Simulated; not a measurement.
# CO on Ca(100): change of the work function, part 2 of 6

How does CO on the hollow site change the work function of Ca(100) as the layer fills?

Plane-wave DFT, LDA, built-in PAW (the session's first sound run).

So far, work function, upper face (eV): step 2 (the clean slab) 2.87.

## (3) The covered slab, k-mesh 3×3×1, coverage 0.111 ML

System of this step: CO/Ca(100). The cell holds 38 atoms: 36 Ca, 1 C and 1 O. Cell: a = 11.837 Å, b = 11.837 Å, c = 27.414 Å, α = 90.0°, β = 90.0°, γ = 90.0°. Vacuum lies along c.

The clean slab as it ended is repeated in the plane and the adsorbate is set on one face; the cell's size fixes the coverage, and the k-mesh shrinks with it to keep the sampling density about even. Adsorbate and upper layers relax, since the dipole depends on the height.

Input file input.yaml:

```yaml
crystal:
  lattice:
    - [11.836967517, 0.0, 0.0]
    - [0.0, 11.836967517, 0.0]
    - [0.0, 0.0, 27.4136778104]
  atoms:
    - { symbol: Ca, position: [0.1666666667, 0.1666666667, 0.3283032675] }
    - { symbol: Ca, position: [0.0, 0.0, 0.4300772805] }
    - { symbol: Ca, position: [0.1666666667, 0.1666666667, 0.5212959414] }
    - { symbol: Ca, position: [0.0, 0.0, 0.6111430187] }
    - { symbol: Ca, position: [0.1666666667, 0.5, 0.3283032675] }
    - { symbol: Ca, position: [0.0, 0.3333333333, 0.4300772805] }
    - { symbol: Ca, position: [0.1666666667, 0.5, 0.5212959414] }
    - { symbol: Ca, position: [0.0, 0.3333333333, 0.6111430187] }
    - { symbol: Ca, position: [0.1666666667, 0.8333333333, 0.3283032675] }
    - { symbol: Ca, position: [0.0, 0.6666666667, 0.4300772805] }
    - { symbol: Ca, position: [0.1666666667, 0.8333333333, 0.5212959414] }
    - { symbol: Ca, position: [0.0, 0.6666666667, 0.6111430187] }
    - { symbol: Ca, position: [0.5, 0.1666666667, 0.3283032675] }
    - { symbol: Ca, position: [0.3333333333, 0.0, 0.4300772805] }
    - { symbol: Ca, position: [0.5, 0.1666666667, 0.5212959414] }
    - { symbol: Ca, position: [0.3333333333, 0.0, 0.6111430187] }
    - { symbol: Ca, position: [0.5, 0.5, 0.3283032675] }
    - { symbol: Ca, position: [0.3333333333, 0.3333333333, 0.4300772805] }
    - { symbol: Ca, position: [0.5, 0.5, 0.5212959414] }
    - { symbol: Ca, position: [0.3333333333, 0.3333333333, 0.6111430187] }
    - { symbol: Ca, position: [0.5, 0.8333333333, 0.3283032675] }
    - { symbol: Ca, position: [0.3333333333, 0.6666666667, 0.4300772805] }
    - { symbol: Ca, position: [0.5, 0.8333333333, 0.5212959414] }
    - { symbol: Ca, position: [0.3333333333, 0.6666666667, 0.6111430187] }
    - { symbol: Ca, position: [0.8333333333, 0.1666666667, 0.3283032675] }
    - { symbol: Ca, position: [0.6666666667, 0.0, 0.4300772805] }
    - { symbol: Ca, position: [0.8333333333, 0.1666666667, 0.5212959414] }
    - { symbol: Ca, position: [0.6666666667, 0.0, 0.6111430187] }
    - { symbol: Ca, position: [0.8333333333, 0.5, 0.3283032675] }
    - { symbol: Ca, position: [0.6666666667, 0.3333333333, 0.4300772805] }
    - { symbol: Ca, position: [0.8333333333, 0.5, 0.5212959414] }
    - { symbol: Ca, position: [0.6666666667, 0.3333333333, 0.6111430187] }
    - { symbol: Ca, position: [0.8333333333, 0.8333333333, 0.3283032675] }
    - { symbol: Ca, position: [0.6666666667, 0.6666666667, 0.4300772805] }
    - { symbol: Ca, position: [0.8333333333, 0.8333333333, 0.5212959414] }
    - { symbol: Ca, position: [0.6666666667, 0.6666666667, 0.6111430187] }
    - { symbol: C, position: [0.1666666667, 0.1666666667, 0.6293820891] }
    - { symbol: O, position: [0.1666666667, 0.1666666667, 0.6716967325] }
kpoints:
  mp_grid: { grid: [3, 3, 1] }
hamiltonian:
  xc: lda
scf:
  occupations: { method: fermi_dirac, width: 0.1 }
  convergence: { dr2_threshold: 1.0e-08 }
efield:
  axis: 3
  dipole_correction: true
  ramp_position: 0.97
  ramp_width: 0.06
relax:
  f_tol: 0.02
  max_steps: 60
  constraints:
    - { sites: [0, 1, 4, 5, 8, 9, 12, 13, 16, 17, 20, 21, 24, 25, 28, 29, 32, 33] }
output:
  bader: true
  write_potential: true
  write_density: true
  volumetric_format: npy
```

Command:

```bash
dft run input.yaml --threads 4 --pin off --max-ram 12288MiB --backend cpu --events-out ev --progress --plain --runs-dir out
```

Numbers of over 12 decimals in the logs are rounded to 6 here.

Output:

```text
[...]
Crystal: 38 atoms, lattice volume = 3841.035 Å³
Basis set: ecut = 420 eV, 75091 PW (Γ)
Bands: 223, of which v1, the nominal top of the filled ones, is band 185 counted from 1 (184 counted from 0)
Symmetry: 8 space group operations
[...]
k-points: 3 of 9
[...]
SCF iter   1: F=—  HF=-64601.663756 eV  |F-HF|=—  |Δ(HF+E_count)|=         —  Δρ=3.31e-3  dr2=2.62e0  ethr=1.77e-3  p=-0.059 e·Å  D=-2.76e-3 V/Å  ΔV_dip=0.08 eV  dr2_dipole=6.07e-1  V_vac-E_F(+/−)=2.88/2.80 eV  ⟨swp⟩=23.3  Hψ=5762  notcnv=0
[...]
SCF iter  11: F=-64601.508477 eV  HF=-64601.508477 eV  |F-HF|=4.95e-10  |Δ(HF+E_count)|=   2.25e-8  Δρ=1.71e-7  dr2=1.87e-9  ethr=2.70e-12  p=-0.016 e·Å  D=-7.47e-4 V/Å  ΔV_dip=0.02 eV  dr2_dipole=1.12e-13  V_vac-E_F(+/−)=2.95/2.93 eV  ⟨swp⟩=18.3  Hψ=6223  notcnv=0
SCF 1 converged in 11 iterations: F = -64601.508477 eV  dr2 = 1.87e-9
[...]
relax step   1: F+E_penalty+E_count = -64601.50847746 eV  Δ(F+E_penalty+E_count) = +0.000e0 eV  max|allowed force component| = 5.566e0 eV/Å  Δτ_max = 0.0000 Å  (11 SCF iters, accepted)
[...]
SCF iter  11: F=-64602.028293 eV  HF=-64602.028293 eV  |F-HF|=1.87e-9  |Δ(HF+E_count)|=   1.28e-8  Δρ=2.95e-7  dr2=6.96e-9  ethr=2.70e-12  p=-0.042 e·Å  D=-1.97e-3 V/Å  ΔV_dip=0.05 eV  dr2_dipole=7.76e-12  V_vac-E_F(+/−)=2.99/2.93 eV  ⟨swp⟩=12.0  Hψ=4551  notcnv=0
SCF 2 converged in 11 iterations: F = -64602.028293 eV  dr2 = 6.96e-9
[...]
relax step   2: F+E_penalty+E_count = -64602.02829291 eV  Δ(F+E_penalty+E_count) = -5.198e-1 eV  max|allowed force component| = 3.464e0 eV/Å  Δτ_max = 0.1924 Å  (11 SCF iters, accepted)
[...]
SCF iter  12: F=-64602.379941 eV  HF=-64602.379941 eV  |F-HF|=8.73e-11  |Δ(HF+E_count)|=   5.95e-9  Δρ=1.18e-7  dr2=1.29e-9  ethr=2.70e-12  p=-0.066 e·Å  D=-3.11e-3 V/Å  ΔV_dip=0.09 eV  dr2_dipole=9.12e-12  V_vac-E_F(+/−)=3.02/2.93 eV  ⟨swp⟩=13.3  Hψ=5363  notcnv=0
SCF 3 converged in 12 iterations: F = -64602.379941 eV  dr2 = 1.29e-9
relax step   3: F+E_penalty+E_count = -64602.37994062 eV  Δ(F+E_penalty+E_count) = -3.516e-1 eV  max|allowed force component| = 1.013e0 eV/Å  Δτ_max = 0.1947 Å  (12 SCF iters, accepted)
[...]
relax step   4: F+E_penalty+E_count = -64602.79837287 eV  Δ(F+E_penalty+E_count) = -4.184e-1 eV  max|allowed force component| = 9.778e-1 eV/Å  Δτ_max = 0.1947 Å  (10 SCF iters, accepted)
[...]
relax step   5: F+E_penalty+E_count = -64603.24845769 eV  Δ(F+E_penalty+E_count) = -4.501e-1 eV  max|allowed force component| = 1.016e0 eV/Å  Δτ_max = 0.1924 Å  (9 SCF iters, accepted)
[...]
relax step   6: F+E_penalty+E_count = -64603.39923269 eV  Δ(F+E_penalty+E_count) = -1.508e-1 eV  max|allowed force component| = 7.553e-1 eV/Å  Δτ_max = 0.1949 Å  (10 SCF iters, accepted)
[...]
relax step   7: F+E_penalty+E_count = -64603.42397075 eV  Δ(F+E_penalty+E_count) = -2.474e-2 eV  max|allowed force component| = 2.303e-1 eV/Å  Δτ_max = 0.1135 Å  (10 SCF iters, accepted)
[...]
relax step   8: F+E_penalty+E_count = -64603.42853386 eV  Δ(F+E_penalty+E_count) = -4.563e-3 eV  max|allowed force component| = 2.839e-2 eV/Å  Δτ_max = 0.0426 Å  (8 SCF iters, accepted)
[...]
relax step   9: F+E_penalty+E_count = -64603.42864622 eV  Δ(F+E_penalty+E_count) = -1.124e-4 eV  max|allowed force component| = 6.041e-2 eV/Å  Δτ_max = 0.0111 Å  (8 SCF iters, accepted)
SCF iter   1: F=—  HF=-64603.428268 eV  |F-HF|=—  |Δ(HF+E_count)|=         —  Δρ=5.35e-5  dr2=1.10e-4  ethr=2.99e-7  p=0.007 e·Å  D=3.07e-4 V/Å  ΔV_dip=-0.01 eV  dr2_dipole=4.98e-6  V_vac-E_F(+/−)=2.92/2.93 eV  ⟨swp⟩=3.0  Hψ=1355  notcnv=0
[...]
SCF iter   6: F=-64603.428729 eV  HF=-64603.428729 eV  |F-HF|=2.52e-9  |Δ(HF+E_count)|=   6.87e-9  Δρ=2.59e-7  dr2=5.69e-9  ethr=2.70e-12  p=0.006 e·Å  D=2.85e-4 V/Å  ΔV_dip=-0.01 eV  dr2_dipole=2.45e-10  V_vac-E_F(+/−)=2.92/2.93 eV  ⟨swp⟩=11.0  Hψ=4291  notcnv=0
SCF 10 converged in 6 iterations: F = -64603.428729 eV  dr2 = 5.69e-9
relax step  10: F+E_penalty+E_count = -64603.42872891 eV  Δ(F+E_penalty+E_count) = -8.269e-5 eV  max|allowed force component| = 1.756e-2 eV/Å  Δτ_max = 0.0021 Å  (6 SCF iters, accepted)
NSCF: frozen V_eff on 3 k-points
[...]
SCF converged after 6 iterations
Free energy (F): -64603.428729 eV
[...]
Internal energy: -64601.962221 eV  (E = F + TS)
E sigma→0 (E₀):  -64602.695475 eV
Entropy (-TS):   -1.466508 eV (-38.592 meV/atom)
Fermi energy:    0.224026 eV
Dipole field:    D = 0.000289 V/Å  (p = 0.006143 e·Å, saw-weighted, corrected)
Work function:   Φ+ = 2.9192 eV   Φ− = 2.9271 eV
[...]
--- Forces (eV/Å), atoms counted from 1 ---
  atom   1  Ca     0.00000000     0.00000000     0.31058565
  atom   2  Ca    -0.06575368    -0.06575368    -0.39743886
  atom   3  Ca     0.00000000     0.00000000    -0.00445794
  atom   4  Ca     0.00366843     0.00366843    -0.00025506
  atom   5  Ca     0.00000000     0.00451145     0.28855247
  atom   6  Ca    -0.06575368     0.06575368    -0.39743886
  atom   7  Ca     0.00000000    -0.00050551     0.00004474
  atom   8  Ca     0.00366843    -0.00366843    -0.00025506
  atom   9  Ca     0.00000000    -0.00451145     0.28855247
  atom  10  Ca    -0.00538195     0.00000000    -0.21771552
  atom  11  Ca     0.00000000     0.00050551     0.00004474
  atom  12  Ca     0.00005775     0.00000000     0.00061662
  atom  13  Ca     0.00451145     0.00000000     0.28855247
  atom  14  Ca     0.06575368    -0.06575368    -0.39743886
  atom  15  Ca    -0.00050551     0.00000000     0.00004474
  atom  16  Ca    -0.00366843     0.00366843    -0.00025506
  atom  17  Ca     0.00160551     0.00160551     0.28773257
  atom  18  Ca     0.06575368     0.06575368    -0.39743886
  atom  19  Ca    -0.00024059    -0.00024059     0.00005091
  atom  20  Ca    -0.00366843    -0.00366843    -0.00025506
  atom  21  Ca     0.00160551    -0.00160551     0.28773257
  atom  22  Ca     0.00538195     0.00000000    -0.21771552
  atom  23  Ca    -0.00024059     0.00024059     0.00005091
  atom  24  Ca    -0.00005775     0.00000000     0.00061662
  atom  25  Ca    -0.00451145     0.00000000     0.28855247
  atom  26  Ca     0.00000000    -0.00538195    -0.21771552
  atom  27  Ca     0.00050551     0.00000000     0.00004474
  atom  28  Ca     0.00000000     0.00005775     0.00061662
  atom  29  Ca    -0.00160551     0.00160551     0.28773257
  atom  30  Ca     0.00000000     0.00538195    -0.21771552
  atom  31  Ca     0.00024059    -0.00024059     0.00005091
  atom  32  Ca     0.00000000    -0.00005775     0.00061662
  atom  33  Ca    -0.00160551    -0.00160551     0.28773257
  atom  34  Ca     0.00000000     0.00000000    -0.15599917
  atom  35  Ca     0.00024059     0.00024059     0.00005091
  atom  36  Ca     0.00000000     0.00000000     0.00041575
  atom  37  C      0.00000000     0.00000000     0.01756275
  atom  38  O      0.00000000     0.00000000    -0.01429445
  max |Σ_I F_I| component: 1.64e-4 eV/Å
--- Band table (eV) ---
  k-point 0: bands = [... 181 lower, 0.0989, 0.1331, 0.2217, 0.2624, 0.2624, 0.2846, 0.3055, 0.3055, ... 34 higher]
  k-point 1: bands = [... 181 lower, 0.1657, 0.1834, 0.2488, 0.2967, 0.3069, 0.3079, 0.3248, 0.3782, ... 34 higher]
  k-point 2: bands = [... 181 lower, -0.0111, 0.1100, 0.1261, 0.1467, 0.2267, 0.2508, 0.2672, 0.2827, ... 34 higher]
--- Relaxed structure (10 steps of the walk, 10 accepted, 0 SCFs on fresh bases) ---
  F+E_penalty+E_count = -64603.42872891 eV   max|allowed force component| = 1.756e-2 eV/Å
  atoms:
    - { symbol: Ca, position: [0.166667, 0.166667, 0.328303] }
    - { symbol: Ca, position: [1.6666679732231004e-11, 1.6666679732231004e-11, 0.4300772805] }
    - { symbol: Ca, position: [0.166667, 0.166667, 0.515741] }
    - { symbol: Ca, position: [0.027180, 0.027180, 0.617649] }
    - { symbol: Ca, position: [0.166667, 0.500000, 0.328303] }
    - { symbol: Ca, position: [1.6666679732231004e-11, 0.333333, 0.4300772805] }
    - { symbol: Ca, position: [0.166667, 0.498756, 0.523634] }
    - { symbol: Ca, position: [0.027180, 0.306153, 0.617649] }
    - { symbol: Ca, position: [0.166667, 0.833333, 0.328303] }
    - { symbol: Ca, position: [1.6666679732231004e-11, 0.666667, 0.4300772805] }
    - { symbol: Ca, position: [0.166667, 0.834578, 0.523634] }
    - { symbol: Ca, position: [0.00290005, 0.666667, 0.614056] }
    - { symbol: Ca, position: [0.500000, 0.166667, 0.328303] }
    - { symbol: Ca, position: [0.333333, 1.6666679732231004e-11, 0.4300772805] }
    - { symbol: Ca, position: [0.498756, 0.166667, 0.523634] }
    - { symbol: Ca, position: [0.306153, 0.027180, 0.617649] }
    - { symbol: Ca, position: [0.500000, 0.500000, 0.328303] }
    - { symbol: Ca, position: [0.333333, 0.333333, 0.4300772805] }
    - { symbol: Ca, position: [0.496325, 0.496325, 0.524260] }
    - { symbol: Ca, position: [0.306153, 0.306153, 0.617649] }
    - { symbol: Ca, position: [0.500000, 0.833333, 0.328303] }
    - { symbol: Ca, position: [0.333333, 0.666667, 0.4300772805] }
    - { symbol: Ca, position: [0.496325, 0.837008, 0.524260] }
    - { symbol: Ca, position: [0.330433, 0.666667, 0.614056] }
    - { symbol: Ca, position: [0.833333, 0.166667, 0.328303] }
    - { symbol: Ca, position: [0.666667, 1.6666679732231004e-11, 0.4300772805] }
    - { symbol: Ca, position: [0.834578, 0.166667, 0.523634] }
    - { symbol: Ca, position: [0.666667, 0.00290005, 0.614056] }
    - { symbol: Ca, position: [0.833333, 0.500000, 0.328303] }
    - { symbol: Ca, position: [0.666667, 0.333333, 0.4300772805] }
    - { symbol: Ca, position: [0.837008, 0.496325, 0.524260] }
    - { symbol: Ca, position: [0.666667, 0.330433, 0.614056] }
    - { symbol: Ca, position: [0.833333, 0.833333, 0.328303] }
    - { symbol: Ca, position: [0.666667, 0.666667, 0.4300772805] }
    - { symbol: Ca, position: [0.837008, 0.837008, 0.524260] }
    - { symbol: Ca, position: [0.666667, 0.666667, 0.610776] }
    - { symbol: C, position: [0.166667, 0.166667, 0.594824] }
    - { symbol: O, position: [0.166667, 0.166667, 0.646247] }
--- Bader charges: 38 sites ---
  site symbol  charge [e]  shift [e]
     0     Ca     -0.1163     0.0000
     1     Ca      0.0521     0.0000
     2     Ca      0.7338     0.0005
     3     Ca      0.5621     0.0003
     4     Ca     -0.1375     0.0000
     5     Ca      0.0521     0.0000
     6     Ca      0.0801     0.0000
     7     Ca      0.5621     0.0003
     8     Ca     -0.1375     0.0000
     9     Ca      0.1712     0.0000
    10     Ca      0.0801     0.0000
    11     Ca     -0.2218     0.0000
    12     Ca     -0.1375     0.0000
    13     Ca      0.0521     0.0000
    14     Ca      0.0801     0.0000
    15     Ca      0.5621     0.0003
    16     Ca     -0.1364     0.0000
    17     Ca      0.0521     0.0000
    18     Ca      0.1321     0.0000
    19     Ca      0.5621     0.0003
    20     Ca     -0.1364     0.0000
    21     Ca      0.1712     0.0000
    22     Ca      0.1321     0.0000
    23     Ca     -0.2218     0.0000
    24     Ca     -0.1375     0.0000
    25     Ca      0.1712     0.0000
    26     Ca      0.0801     0.0000
    27     Ca     -0.2218     0.0000
    28     Ca     -0.1364     0.0000
    29     Ca      0.1712     0.0000
    30     Ca      0.1321     0.0000
    31     Ca     -0.2218     0.0000
    32     Ca     -0.1364     0.0000
    33     Ca      0.1640     0.0000
    34     Ca      0.1321     0.0000
    35     Ca     -0.1917     0.0000
    36      C     -1.2690     0.0033
    37      O     -1.3289     0.0049
  estimated error of the sums over rays = 6.8e-4 e
```

It took 15 min on 4 threads of Arm Neoverse V2, shared host; peak memory 10 GiB; 61 min of CPU time.

Step by step:

```
step  energy less that of the first step (eV)  largest force component (eV/Å)
   1                                   0.0000                          5.5664
   2                                  -0.5198                          3.4639
   3                                  -0.8715                          1.0129
   4                                  -1.2899                          0.9778
   5                                  -1.7400                          1.0164
   6                                  -1.8908                          0.7553
   7                                  -1.9155                          0.2303
   8                                  -1.9201                          0.0284
   9                                  -1.9202                          0.0604
  10                                  -1.9203                          0.0176
```

Forces are held to the 8 operations that the run works with; a distortion that breaks them can't arise in this run.

The atoms that moved most (Å):

```
atom      dx      dy      dz  length
 C37   0.000   0.000  -0.947   0.947
 O38   0.000   0.000  -0.698   0.698
 Ca4   0.322   0.322   0.178   0.489
 Ca8   0.322  -0.322   0.178   0.489
Ca16  -0.322   0.322   0.178   0.489
Ca20  -0.322  -0.322   0.178   0.489
 Ca3   0.000   0.000  -0.152   0.152
Ca35   0.043   0.043   0.081   0.102
```

The relaxed structure:

```
Ca C O
1.0
    11.83697    0.00000    0.00000
     0.00000   11.83697    0.00000
     0.00000    0.00000   27.41368
Ca C O
36 1 1
Cartesian
  1.9728 1.9728 9.0000
  0.0000 0.0000 11.7900
  1.9728 1.9728 14.1383
  0.3217 0.3217 16.9320
  1.9728 5.9185 9.0000
  0.0000 3.9457 11.7900
  1.9728 5.9038 14.3547
  0.3217 3.6239 16.9320
  1.9728 9.8641 9.0000
  0.0000 7.8913 11.7900
  1.9728 9.8789 14.3547
  0.0343 7.8913 16.8335
  5.9185 1.9728 9.0000
  3.9457 0.0000 11.7900
  5.9038 1.9728 14.3547
  3.6239 0.3217 16.9320
  5.9185 5.9185 9.0000
  3.9457 3.9457 11.7900
  5.8750 5.8750 14.3719
  3.6239 3.6239 16.9320
  5.9185 9.8641 9.0000
  3.9457 7.8913 11.7900
  5.8750 9.9076 14.3719
  3.9113 7.8913 16.8335
  9.8641 1.9728 9.0000
  7.8913 0.0000 11.7900
  9.8789 1.9728 14.3547
  7.8913 0.0343 16.8335
  9.8641 5.9185 9.0000
  7.8913 3.9457 11.7900
  9.9076 5.8750 14.3719
  7.8913 3.9113 16.8335
  9.8641 9.8641 9.0000
  7.8913 7.8913 11.7900
  9.9076 9.9076 14.3719
  7.8913 7.8913 16.7436
  1.9728 1.9728 16.3063
  1.9728 1.9728 17.7160
```

This step gave:

| Item | Value |
| --- | --- |
| energy at zero smearing | -64602.6955 eV |
| work function, upper face | 2.919 eV |
| dipole along the normal | 0.006143 e·Å |

Running mean over 2.79 Å of the planar mean; the ramp of the sawtooth is left out. Electron's electrostatic potential energy less the Fermi level against z:

```
z (Å)  electron's electrostatic potential energy less the Fermi level (eV)
    4                                                                 2.92
    5                                                                 2.89
    6                                                                 2.69
    7                                                                 1.62
    8                                                                -1.70
    9                                                                -2.85
   10                                                                -2.69
   11                                                                -2.56
   12                                                                -2.74
   13                                                                -3.41
   14                                                                -2.76
   15                                                                -3.07
   16                                                                -3.49
   17                                                                -3.04
   18                                                                -1.32
   19                                                                 1.86
   20                                                                 2.76
   21                                                                 2.89
   22                                                                 2.92
   23                                                                 2.92
   24                                                                 2.92
```

The relaxation took 10 steps and lowered the energy by 1.9 eV; the largest force on the free atoms ends at 0.018 eV/Å.

The covered face has 2.92 eV, +0.05 eV against the clean one; the bare back face has moved by +0.01 eV, a measure of how thin the slab is. The added atoms end 0.1 Å over the highest substrate atom on average, so this is no overlayer any more.

[end of part 2 of 6]

[Logs are printed without paths, hosts, clocks, repeated set-up lines and the standing remarks that a program may print on its own settings, such as how far it seeks lower states.]

[Hosts, paths, dates, database ids (printed as entryN), source tags and the programs' standing remarks are cut or masked in the printed files.]

[Maps of the electrostatic potential energy from the program leave out the sawtooth potential of an applied field or a dipole correction, so their vacuum need not be flat; planar profiles and work functions include it.]
